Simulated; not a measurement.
# Quasiparticle gap of MoS2/MoS2 (multilayer of trigonal-prismatic sheets), part 2 of 2

Wanted: the gap of MoS2/MoS2 (multilayer of trigonal-prismatic sheets) with a many-body correction, and the time that it takes.

PBE, then G0W0 on it, plane waves, PAW. Known limits of the many-body steps: finite bands, screening cutoff and k mesh; no spin-orbit coupling in G0W0; screening cutoff under 40 eV in some runs.

So far. Step 2 (Bands along the symmetry lines): Over mesh and path the gap is 1.214 eV, from k = Γ to k = (0.167, 0.167, 0.000). The least direct gap found is 1.743 eV, at k = (0.333, 0.333, 0.000). On the 9×9×1 mesh alone the same run gives 1.285 eV, so that mesh misses an edge of PBE: 1.285 − 1.214 = +0.071 eV. The program's warnings for this run: xc potential rough in thin density.

**3. One-shot GW**

G0W0 replaces the xc potential by a self-energy built once from the orbitals of the start. Levels are corrected in the window of bands that the input names, at points of the mesh.

This step: G0W0 on PBE, plane waves, PAW.

File input.yaml:

```yaml
crystal:
  lattice:
    - [3.1517644627, 0.0, 0.0]
    - [-1.5758822313, 2.7295080914, 0.0]
    - [0.0, 0.0, 41.6]
  atoms:
    - { symbol: Mo, position: [0.3333333333, 0.6666666667, 0.4271354801] }
    - { symbol: S, position: [0.6666666667, 0.3333333333, 0.4647836221] }
    - { symbol: S, position: [0.6666666667, 0.3333333333, 0.3894521398] }
    - { symbol: Mo, position: [0.6666666667, 0.3333333333, 0.5728645199] }
    - { symbol: S, position: [0.3333333333, 0.6666666667, 0.6105478602] }
    - { symbol: S, position: [0.3333333333, 0.6666666667, 0.5352163779] }
  periodic: [true, true, false]
kpoints:
  mp_grid: { grid: [9, 9, 1] }
hamiltonian:
  xc: pbe
scf:
  occupations: { method: fixed }
  convergence: { dr2_threshold: 1.0e-10 }
gw:
  n_empty_bands: 475
  ecut_chi: 70.0
  qp_bands: [v2, c2]
  qp_kpoints: band_edges
  screening: { model: contour_deformation }
```

On the command line:

```bash
$ dft run input.yaml --threads 3 --pin off --max-ram 92160MiB --backend cuda --events-out ev --progress --plain --runs-dir out --devices 1 --max-vram 13GiB  # rebuilt from the run's record
```

Numbers of over 12 decimals in the logs are rounded to 6 here.

The log of the run:

```text
GPUs: using 1 of 1 available (devices: 1).
[...]
GPU FFT provider: cuFFT
GPU libraries: cuBLAS 13.8.2, cuFFT 12.4.0, cuSOLVER 12.3.4
Crystal: 6 atoms, lattice volume = 357.875 Å³
Basis set: ecut = 420 eV, 6919 PW (Γ)
Bands: 32, of which v1, the nominal top of the filled ones, is band 26 counted from 1 (25 counted from 0)
Symmetry: 12 space group operations
[...]
k-points: 12 of 81
[...]
GPU buffer pool allocated for 165888 grid points (all kernels)
[...]
SCF iter   1: F=—  HF=-13525.538614 eV  |F-HF|=—  |Δ(HF+E_count)|=         —  Δρ=3.22e-3  dr2=8.41e-2  ethr=1.77e-3  ⟨swp⟩=7.4  Hψ=2353  notcnv=0  defer=37
[...]
SCF iter  12: F=-13525.547987 eV  HF=-13525.547987 eV  |F-HF|=1.44e-10  |Δ(HF+E_count)|=  3.82e-11  Δρ=2.15e-8  dr2=5.44e-12  ethr=1.00e-12  ⟨swp⟩=11.4  Hψ=1842  notcnv=0
SCF 1 converged in 12 iterations: F = -13525.547987 eV  dr2 = 5.44e-12
[...]
NSCF: frozen V_eff on 12 k-points, pencils in batches of 32, up to order 128
the band table was solved once the SCF had ended and its energy, with any forces and stress, was formed, with the checks that follow a solve (2136 applications of the Hamiltonian). They found nothing against the state; the energy, forces and stress were not computed again (output.eigenvalues in the input reference)
[...]
NSCF: frozen V_eff on 12 k-points
G₀W₀ screening: q 1/12
[... further progress lines ...]
[...]
SCF converged after 12 iterations
Free energy (F): -13525.547987 eV
[...]
Internal energy: -13525.547987 eV  (E = F + TS)
E sigma→0 (E₀):  -13525.547987 eV
Fermi energy:    -5.426601 eV
[...]
--- Band table (eV; the first three rows and the last of 12) ---
  k-point 0: bands = [... 22 lower, -7.3617, -7.2086, -6.1877, -5.4266, -3.1039, -3.1039, -3.0804, -3.0804, ... 2 higher]
  k-point 1: bands = [... 22 lower, -7.1943, -6.7827, -6.2256, -5.7055, -3.3174, -3.2843, -3.2797, -3.1387, ... 2 higher]
  k-point 2: bands = [... 22 lower, -7.3542, -6.9722, -6.5658, -6.4817, -3.8800, -3.5170, -3.5074, -3.3711, ... 2 higher]
  k-point 11: bands = [... 22 lower, -8.0708, -8.0708, -5.9816, -5.8821, -4.1392, -4.1392, -3.2095, -2.6220, ... 2 higher]
--- G₀W₀: contour deformation, 7 samples at zero and on the imaginary axis and 2 off it, 81 q-points, 475 empty bands' worth ---
  eigenvalues of the whole cell's RPA ε∞ on this k-mesh (on a slab, of 1 + 4πα/V) = 1.2432, 5.1434, 5.1434; static W/v taken at q = 0 is 0.368396
  bands read: the sum over 501 bands ends inside a degenerate multiplet in 1 slot, whose members it reads at an even weight; the widest, k=0: bands 501 to 502 (counted from 1) at 1/2 each
  gw.qp_kpoints: band_edges: 11 of 12 stored k-points solved, in 1 pass; an edge of the gap read off the rows below is read off those points alone
    valence top: of the k-points left out ik 8 came nearest to being solved in a further pass, in band 26 (counted from 1, as in the quasiparticle table): it holds the edge there only if its correction is more favourable than any solved in that band by at least 0.774 eV; those differ by 0.232 eV
    conduction bottom: of the k-points left out ik 8 came nearest to being solved in a further pass, in band 27 (counted from 1, as in the quasiparticle table): it holds the edge there only if its correction is more favourable than any solved in that band by at least 0.517 eV; those differ by 0.232 eV
    ik  band        ε_KS         Σx   Σc(E_QP)       V_xc       Z   E_QP_lin       E_QP  E_QP is
     0    25     -6.1877   -18.6223     1.1097   -17.5253  0.7260    -6.1750    -6.1749  root
     0    26     -5.4266   -19.3935     0.8425   -18.6348  0.7333    -5.3429    -5.3428  root
     0    27     -3.1039   -13.8020    -3.9805   -18.5073  0.7305    -2.3649    -2.3791  root
     0    28     -3.1039   -13.8020    -3.9805   -18.5073  0.7305    -2.3649    -2.3791  root
     1    25     -6.2256   -18.8907     1.1481   -17.7690  0.7255    -6.1992    -6.1992  root
     1    26     -5.7055   -19.3896     0.9953   -18.4640  0.7322    -5.6359    -5.6358  root
     1    27     -3.3174   -13.6222    -3.8559   -18.1223  0.7239    -2.6611    -2.6733  root
     1    28     -3.2843   -13.7315    -4.0373   -18.4998  0.7328    -2.5391    -2.5533  root
     2    25     -6.5658   -19.2824     1.3010   -18.0267  0.7218    -6.5205    -6.5204  root
     2    26     -6.4817   -19.3015     1.2676   -18.0827  0.7247    -6.4329    -6.4329  root
     2    27     -3.8800   -13.5153    -3.7667   -17.9157  0.7332    -3.2366    -3.2463  root
     2    28     -3.5170   -13.7275    -3.9180   -18.3179  0.7270    -2.8320    -2.8447  root
     3    25     -6.9925   -18.6980     1.4691   -17.2073  0.7197    -7.0141    -7.0141  root
     3    26     -6.8449   -18.9851     1.4200   -17.5694  0.7230    -6.8406    -6.8406  root
     3    27     -3.7199   -14.2553    -4.0477   -18.9986  0.7265    -3.0114    -3.0243  root
     3    28     -3.6909   -15.3930    -4.0284   -20.1935  0.7222    -2.9026    -2.9188  root
     4    25     -6.7218   -18.0265     1.4434   -16.4697  0.7317    -6.8356    -6.8353  root
     4    26     -6.6048   -18.3315     1.3801   -16.8751  0.7323    -6.6813    -6.6811  root
     4    27     -3.6107   -16.5161    -4.3456   -21.7169  0.7162    -2.7337    -2.7555  root
     4    28     -3.5725   -16.5066    -4.3627   -21.7226  0.7154    -2.6971    -2.7192  root
     5    25     -6.4152   -19.3236     1.2575   -18.1135  0.7230    -6.3677    -6.3677  root
     5    26     -6.2420   -19.3833     1.2229   -18.2132  0.7278    -6.1892    -6.1892  root
     5    27     -3.8695   -13.4671    -3.6651   -17.7554  0.7341    -3.2373    -3.2465  root
     5    28     -3.5704   -13.6424    -3.8697   -18.1935  0.7302    -2.8766    -2.8889  root
     6    25     -6.7700   -19.6514     1.4215   -18.2926  0.7196    -6.7074    -6.7073  root
     6    26     -6.7315   -19.6934     1.3883   -18.3764  0.7201    -6.6603    -6.6602  root
     6    27     -4.1413   -13.6560    -3.6510   -17.9418  0.7367    -3.4977    -3.5066  root
     6    28     -3.7422   -14.0938    -3.8665   -18.6512  0.7290    -3.0390    -3.0513  root
     7    25     -6.5940   -19.1214     1.3784   -17.7512  0.7273    -6.5859    -6.5859  root
     7    26     -6.5418   -19.3232     1.3116   -18.0488  0.7268    -6.5046    -6.5045  root
     7    27     -3.8300   -14.6573    -3.9288   -19.2945  0.7285    -3.1091    -3.1217  root
     7    28     -3.5508   -15.4209    -4.0918   -20.2758  0.7204    -2.7707    -2.7877  root
     9    25     -6.6189   -19.6095     1.2560   -18.4383  0.7220    -6.5342    -6.5340  root
     9    26     -6.5898   -19.6556     1.2736   -18.4657  0.7228    -6.5062    -6.5060  root
     9    27     -4.0237   -13.8671    -3.6821   -18.1843  0.7357    -3.3796    -3.3887  root
     9    28     -3.5378   -14.1428    -3.8661   -18.6786  0.7270    -2.8558    -2.8682  root
    10    25     -6.2709   -19.0773     0.8716   -18.2929  0.7289    -6.1838    -6.1836  root
    10    26     -6.1772   -19.3056     0.8354   -18.5808  0.7292    -6.0667    -6.0665  root
    10    27     -3.8532   -15.8762    -3.8193   -20.4490  0.7236    -3.0853    -3.0997  root
    10    28     -3.7375   -16.1559    -3.8995   -20.8283  0.7207    -2.9485    -2.9646  root
    11    25     -5.9816   -19.1120     0.5522   -18.6917  0.7308    -5.8500    -5.8497  root
    11    26     -5.8821   -19.3397     0.5164   -18.9793  0.7308    -5.7265    -5.7261  root
    11    27     -4.1392   -16.2177    -3.6063   -20.5855  0.7276    -3.3646    -3.3777  root
    11    28     -4.1392   -16.2177    -3.6063   -20.5855  0.7276    -3.3646    -3.3777  root
```

The job ended after 2 min (1 × NVIDIA H100 80GB HBM3 (shared by 6 runs) with 3 threads of AMD EPYC 7R13 (Zen 3), shared host; peak memory 2.5 GiB; 3.6 min of CPU time).

This step gave:

```
bands summed                                    : 501
plane waves in the screening matrix             : 465
q-points in the mesh                            : 81
G0W0 gap over the corrected points              : 1.836 eV
k of the valence top                            : 0, 0, 0
k of the conduction bottom                      : 0.1111, 0.2222, 0
starting gap on the mesh                        : 1.285 eV
Z at the valence top                            : 0.7333
Z at the conduction bottom                      : 0.7367
least direct G0W0 gap over the corrected points : 2.348 eV
```

Over 11 of 12 irreducible mesh points the G0W0 gap is 1.836 eV, from k = Γ to k = (0.111, 0.222, 0.000). The PBE gap of this run on the mesh is 1.285 eV. The two states that bound the G0W0 gap lie that far apart at the start, so the correction of the gap is 1.836 − 1.285 = +0.551 eV.

Labels follow the order of the start: v1 is the top filled band, c1 the lowest empty one; levels that stay degenerate share a row, the window can cut a multiplet, doubted levels are not marked in this list, bands outside the window were not corrected, and the list may be a part of the corrected levels. Levels before and after the correction, in eV, zero at the valence-band top of each column:

|  | conduction bottom | valence top |
| --- | --- | --- |
| Kohn-Sham | 1.29 | 0.00 |
| G0W0 | 1.84 | 0.00 |

|  | level | occupation | energy (eV) |
| --- | --- | --- | --- |
| Kohn-Sham | Γ v2 | 2 | -0.761 |
| Kohn-Sham | Γ v1 | 2 | 0.000 |
| Kohn-Sham | Γ c1-c2 | 0 | 2.323 |
| Kohn-Sham | (0.111 0.222 0) v2 | 2 | -1.343 |
| Kohn-Sham | (0.111 0.222 0) v1 | 2 | -1.305 |
| Kohn-Sham | (0.111 0.222 0) c1 | 0 | 1.285 |
| Kohn-Sham | (0.111 0.222 0) c2 | 0 | 1.684 |
| G0W0 | Γ v2 | 2 | -0.832 |
| G0W0 | Γ v1 | 2 | 0.000 |
| G0W0 | Γ c1-c2 | 0 | 2.964 |
| G0W0 | (0.111 0.222 0) v2 | 2 | -1.365 |
| G0W0 | (0.111 0.222 0) v1 | 2 | -1.317 |
| G0W0 | (0.111 0.222 0) c1 | 0 | 1.836 |
| G0W0 | (0.111 0.222 0) c2 | 0 | 2.292 |

The parts of the quasiparticle energy for the two states that bound the G0W0 gap, in eV on the run's own scale (QP = start + Σx + Σc − Vxc, with Σc at the quasiparticle energy):

| edge | k | band | start | Σx | Σc | Vxc | Z | QP |
| --- | --- | --- | --- | --- | --- | --- | --- | --- |
| valence top | Γ | 26 | −5.427 | −19.393 | 0.843 | −18.635 | 0.733 | −5.343 |
| conduction bottom | (0.111, 0.222, 0.000) | 27 | −4.141 | −13.656 | −3.651 | −17.942 | 0.737 | −3.507 |

**4. Spin-orbit coupling in PBE**

This run has two-component orbitals with spin-orbit coupling.

This step: DFT, PBE with spin-orbit coupling, plane waves, PAW.

input.yaml, the sections that differ from step 3:

```yaml
kpoints:
  mp_grid: { grid: [9, 9, 1] }
  band_path:
    path:
      - [0.0, 0.0, 0.0]
      - [0.5, 0.0, 0.0]
      - [0.3333333333, 0.3333333333, 0.0]
      - [0.1666666667, 0.1666666667, 0.0]
    npoints: 1
scf:
  occupations: { method: fermi_dirac, width: 0.02 }
  n_extra_bands: 12
magnetization:
  noncollinear: true
  spin_orbit: true
output:
  eigenvalues: true
  write_density: true
  write_potential: true
  elf: true
  volumetric_format: npy
# crystal, hamiltonian: as in step 3
# gw: removed
```

The log of the run:

```text
[...]
GPUs: using 1 of 1 available (devices: 1).
[...]
non-collinear run that drives no moment, with spin-orbit: no starting moment large enough to seed its density (crystal.atoms[].spin), no starting occupations that ask for one, no magnetisation constraint and no magnetic field, so the semilocal B_xc is pinned to zero
[...]
GPU FFT provider: cuFFT
GPU libraries: cuBLAS 13.8.2, cuFFT 12.4.0, cuSOLVER 12.3.4
Crystal: 6 atoms, lattice volume = 357.875 Å³
Basis set: ecut = 420 eV, 6919 PW (Γ)
Bands: 64, of which v1, the nominal top of the filled ones, is band 52 counted from 1 (51 counted from 0)
Symmetry: 12 space group operations + 12 with time reversal
[...]
k-points: 12 of 81
Projection manifold: j_resolved (fully-relativistic pseudo-atomic orbitals)
[...]
GPU buffer pool allocated for 165888 grid points (all kernels)
[...]
SCF iter   1: F=—  HF=-13530.755429 eV  |F-HF|=—  |Δ(HF+E_count)|=         —  Δρ=4.82e-2  dr2=1.26e1  dr2_m=0.00e0 (ungated)  ethr=3.10e-3  |M|=0.00e0 ∫|m|=0.00e0 μB  |m|>n=0.0e0 m-floor=0.0e0 τ_xc=0.0e0  β_m=0.30  ⟨swp⟩=11.2  Hψ=2843  notcnv=0
[...]
spin=Noncollinear: Resta preconditioning applied to the charge; magnetization (m_x, m_y, m_z) channels mix plain (no charge-response kernel on spin).
SCF iter   2: F=—  HF=-13528.298426 eV  |F-HF|=—  |Δ(HF+E_count)|=    2.46e0  Δρ=1.75e-2  dr2=1.52e0  dr2_m=0.00e0 (ungated)  ethr=3.10e-3  |M|=0.00e0 ∫|m|=0.00e0 μB  |m|>n=0.0e0 m-floor=0.0e0 τ_xc=0.0e0  β_m=0.32  ⟨swp⟩=4.3  Hψ=1020  notcnv=0  defer=58
[...]
SCF iter  11: F=-13527.904938 eV  HF=-13527.904938 eV  |F-HF|=4.65e-9  |Δ(HF+E_count)|=   1.08e-8  Δρ=1.08e-6  dr2=7.58e-9  dr2_m=0.00e0 (ungated)  ethr=1.92e-10  |M|=0.00e0 ∫|m|=0.00e0 μB  |m|>n=0.0e0 m-floor=0.0e0 τ_xc=0.0e0  ⟨swp⟩=14.8  Hψ=1790  notcnv=0
SCF 1 converged in 11 iterations: F = -13527.904938 eV  dr2 = 7.58e-9
[...]
concurrent solve slots: 2 of 3 are kept, ahead of what memory takes: no pass of the eigensolver takes more rounds on 2
[...]
SCF converged after 11 iterations
Magnetization: |M| = 0.0000 μB,  M = (+0.0000, +0.0000, +0.0000) μB
Absolute magnetization: 0.0000 μB (∫|m|)
  site 0: m = (+0.0000, +0.0000, +0.0000) μB, |m| = 0.0000 μB  (R = 0.99 Å)
  site 1: m = (+0.0000, +0.0000, +0.0000) μB, |m| = 0.0000 μB  (R = 0.99 Å)
  site 2: m = (+0.0000, +0.0000, +0.0000) μB, |m| = 0.0000 μB  (R = 0.99 Å)
  site 3: m = (+0.0000, +0.0000, +0.0000) μB, |m| = 0.0000 μB  (R = 0.99 Å)
  site 4: m = (+0.0000, +0.0000, +0.0000) μB, |m| = 0.0000 μB  (R = 0.99 Å)
  site 5: m = (+0.0000, +0.0000, +0.0000) μB, |m| = 0.0000 μB  (R = 0.99 Å)
Free energy (F): -13527.904938 eV
[...]
Internal energy: -13527.904938 eV  (E = F + TS)
E sigma→0 (E₀):  -13527.904938 eV
Fermi energy:    -4.810860 eV
[...]
--- Band table (eV; the first three rows and the last of 12) ---
  k-point 0: bands = [... 48 lower, -6.1820, -6.1820, -5.4228, -5.4228, -3.1448, -3.1448, -3.1222, -3.1222, ... 8 higher]
  k-point 1: bands = [... 48 lower, -6.2210, -6.2210, -5.7026, -5.7026, -3.3335, -3.3335, -3.2893, -3.2893, ... 8 higher]
  k-point 2: bands = [... 48 lower, -6.5625, -6.5625, -6.4788, -6.4788, -3.8818, -3.8818, -3.5319, -3.5319, ... 8 higher]
  k-point 11: bands = [... 48 lower, -6.0187, -6.0187, -5.8419, -5.8419, -4.1423, -4.1423, -4.1400, -4.1400, ... 8 higher]
```

It took 9.3 s on 1 × NVIDIA H100 80GB HBM3 (shared by 6 runs) with 3 threads; peak memory 1.2 GiB; 20 s of CPU time.

This step gave:

| Property | Result |
| --- | --- |
| gap | 1.207 eV |
| valence top at | Γ |
| conduction bottom at | k = (0.167, 0.167, 0.000) |
| least direct gap | 1.700 eV |
| cell height | 41.60 Å |
| thickness between outer atoms | 9.198 Å |
| ionisation potential (top face) | 5.423 eV |
| electron affinity (top face) | 4.216 eV |

Over mesh and listed points the gap is 1.207 eV, from k = Γ to k = (0.167, 0.167, 0.000). The least direct gap found is 1.700 eV, at k = (0.333, 0.333, 0.000). On the 9×9×1 mesh alone the same run gives 1.279 eV, so that mesh misses an edge of PBE+SOC: 1.279 − 1.207 = +0.072 eV. PBE+SOC against PBE: 1.207 − 1.214 = −0.007 eV, with the same mesh, set of files (read in its fully relativistic form for the spin-orbit run) and cutoff, and both edges at the same k points. The spin-orbit run sees mesh and listed points alone, so its gap is an upper bound: the coupling can move an edge off these points, and the change over the zone, its sign included where it is small, is not known. The program's warnings for this run: xc potential rough in thin density.

**5. The runs together**

Each gap is the least one over the points named; times are wall times on shared hosts, not benchmarks. A G0W0 time includes the run's own self-consistent start. Runs with listed points see these and the mesh alone, so an edge that moves elsewhere is missed. Rows marked * are further runs, not shown as steps, whose inputs differ from the G0W0 step on the same start in the columns given; solver thresholds can differ too.

| level | mesh | files, cutoff | bands summed, screening | points | gap (eV) | valence top | conduction bottom | least direct gap (eV) | time |
| --- | --- | --- | --- | --- | --- | --- | --- | --- | --- |
| PBE | 9×9×1 | soft_2 PAW, 420 eV | - | mesh and path | 1.214 | Γ | (0.167, 0.167, 0.000) | 1.743 | 10 s |
| PBE+SOC | 9×9×1 | soft_2 PAW, 420 eV | - | mesh and listed points | 1.207 | Γ | (0.167, 0.167, 0.000) | 1.700 | 9.3 s |
| G0W0@PBE* | 9×9×1 | soft_2 PAW, 420 eV | 216, 38 eV | 11 of 12 irreducible mesh points | 1.793 | Γ | (0.111, 0.222, 0.000) | 2.365 | 55 s |
| G0W0@PBE | 9×9×1 | soft_2 PAW, 420 eV | 501, 70 eV | 11 of 12 irreducible mesh points | 1.836 | Γ | (0.111, 0.222, 0.000) | 2.348 | 2 min |

**6. Summary of results**

| Property | Result |
| --- | --- |
| PBE gap over mesh and path | 1.214 eV, from k = Γ to k = (0.167, 0.167, 0.000) |
| G0W0@PBE gap over 11 of 12 irreducible mesh points | 1.836 eV, from k = Γ to k = (0.111, 0.222, 0.000) |
| PBE+SOC gap over mesh and listed points | 1.207 eV |
| GW settings | 9×9×1 mesh, 475 empty bands, screening to 70 eV |
| known limits | finite bands, screening cutoff and k mesh; no spin-orbit coupling in G0W0; screening cutoff under 40 eV in some runs |

**Reading.** Over 11 of 12 irreducible mesh points the G0W0 gap is 1.836 eV, from k = Γ to k = (0.111, 0.222, 0.000). The PBE gap of this run on the mesh is 1.285 eV. The two states that bound the G0W0 gap lie that far apart at the start, so the correction of the gap is 1.836 − 1.285 = +0.551 eV. The valence state moves by −5.343 − (−5.427) = +0.084 eV and the conduction state by −3.507 − (−4.141) = +0.634 eV, on the run's own scale; with 216 bands the edge states move by +0.436 and +0.944 eV, so the split between the edges depends on the bands and cutoff. Over mesh and path, PBE puts the conduction bottom at k = (0.167, 0.167, 0.000), where no G0W0 correction was computed. The G0W0 gap over the whole zone is therefore not known from this run; at its settings it can only be equal to or under the 1.836 eV found, and no correction is carried over from another point. For the start itself the gap is 1.214 eV over mesh and path and 1.285 eV on the mesh of the G0W0 run. From 216 bands and 38 eV to 501 bands and 70 eV the gap moves by 1.836 − 1.793 = +0.043 eV; bands and screening cutoff rise together, so their parts are not told apart. Two runs can't test a law of convergence, so the limit is not known. PBE+SOC against PBE: 1.207 − 1.214 = −0.007 eV, with the same mesh, set of files (read in its fully relativistic form for the spin-orbit run) and cutoff, and both edges at the same k points. The spin-orbit run sees mesh and listed points alone, so its gap is an upper bound: the coupling can move an edge off these points, and the change over the zone, its sign included where it is small, is not known. What spin-orbit coupling does to the G0W0 levels was not computed, so no sum with the G0W0 gap is formed. The G0W0 runs are scalar-relativistic. No pair of G0W0 runs that differ in the mesh alone is shown (9×9×1 is a supercell whose nearest images lie 28 Å apart), so the error from the mesh is not known here. G0W0 is shown with one set of atomic data (soft_2 PAW), so the error from the files is not known here. A screening cutoff under 40 eV is crude: G0W0@PBE with 216 bands at 38 eV.

[Paths, hosts, dates, memory and timing lines, banners, echoed tables and standing remarks are left out of the program output.]

[Logs are printed without paths, hosts, clocks, repeated set-up lines and the standing remarks that a program may print on its own settings, such as how far it seeks lower states.]

[Runs of the session that timed out or met a known fault of the program may be left out.]

[Cells called generated may have been cut or substituted from an entry of the Crystallography Open Database or the Materials Project.]

[Hosts, paths, dates, database ids (printed as entryN), source tags and the programs' standing remarks are cut or masked in the printed files.]
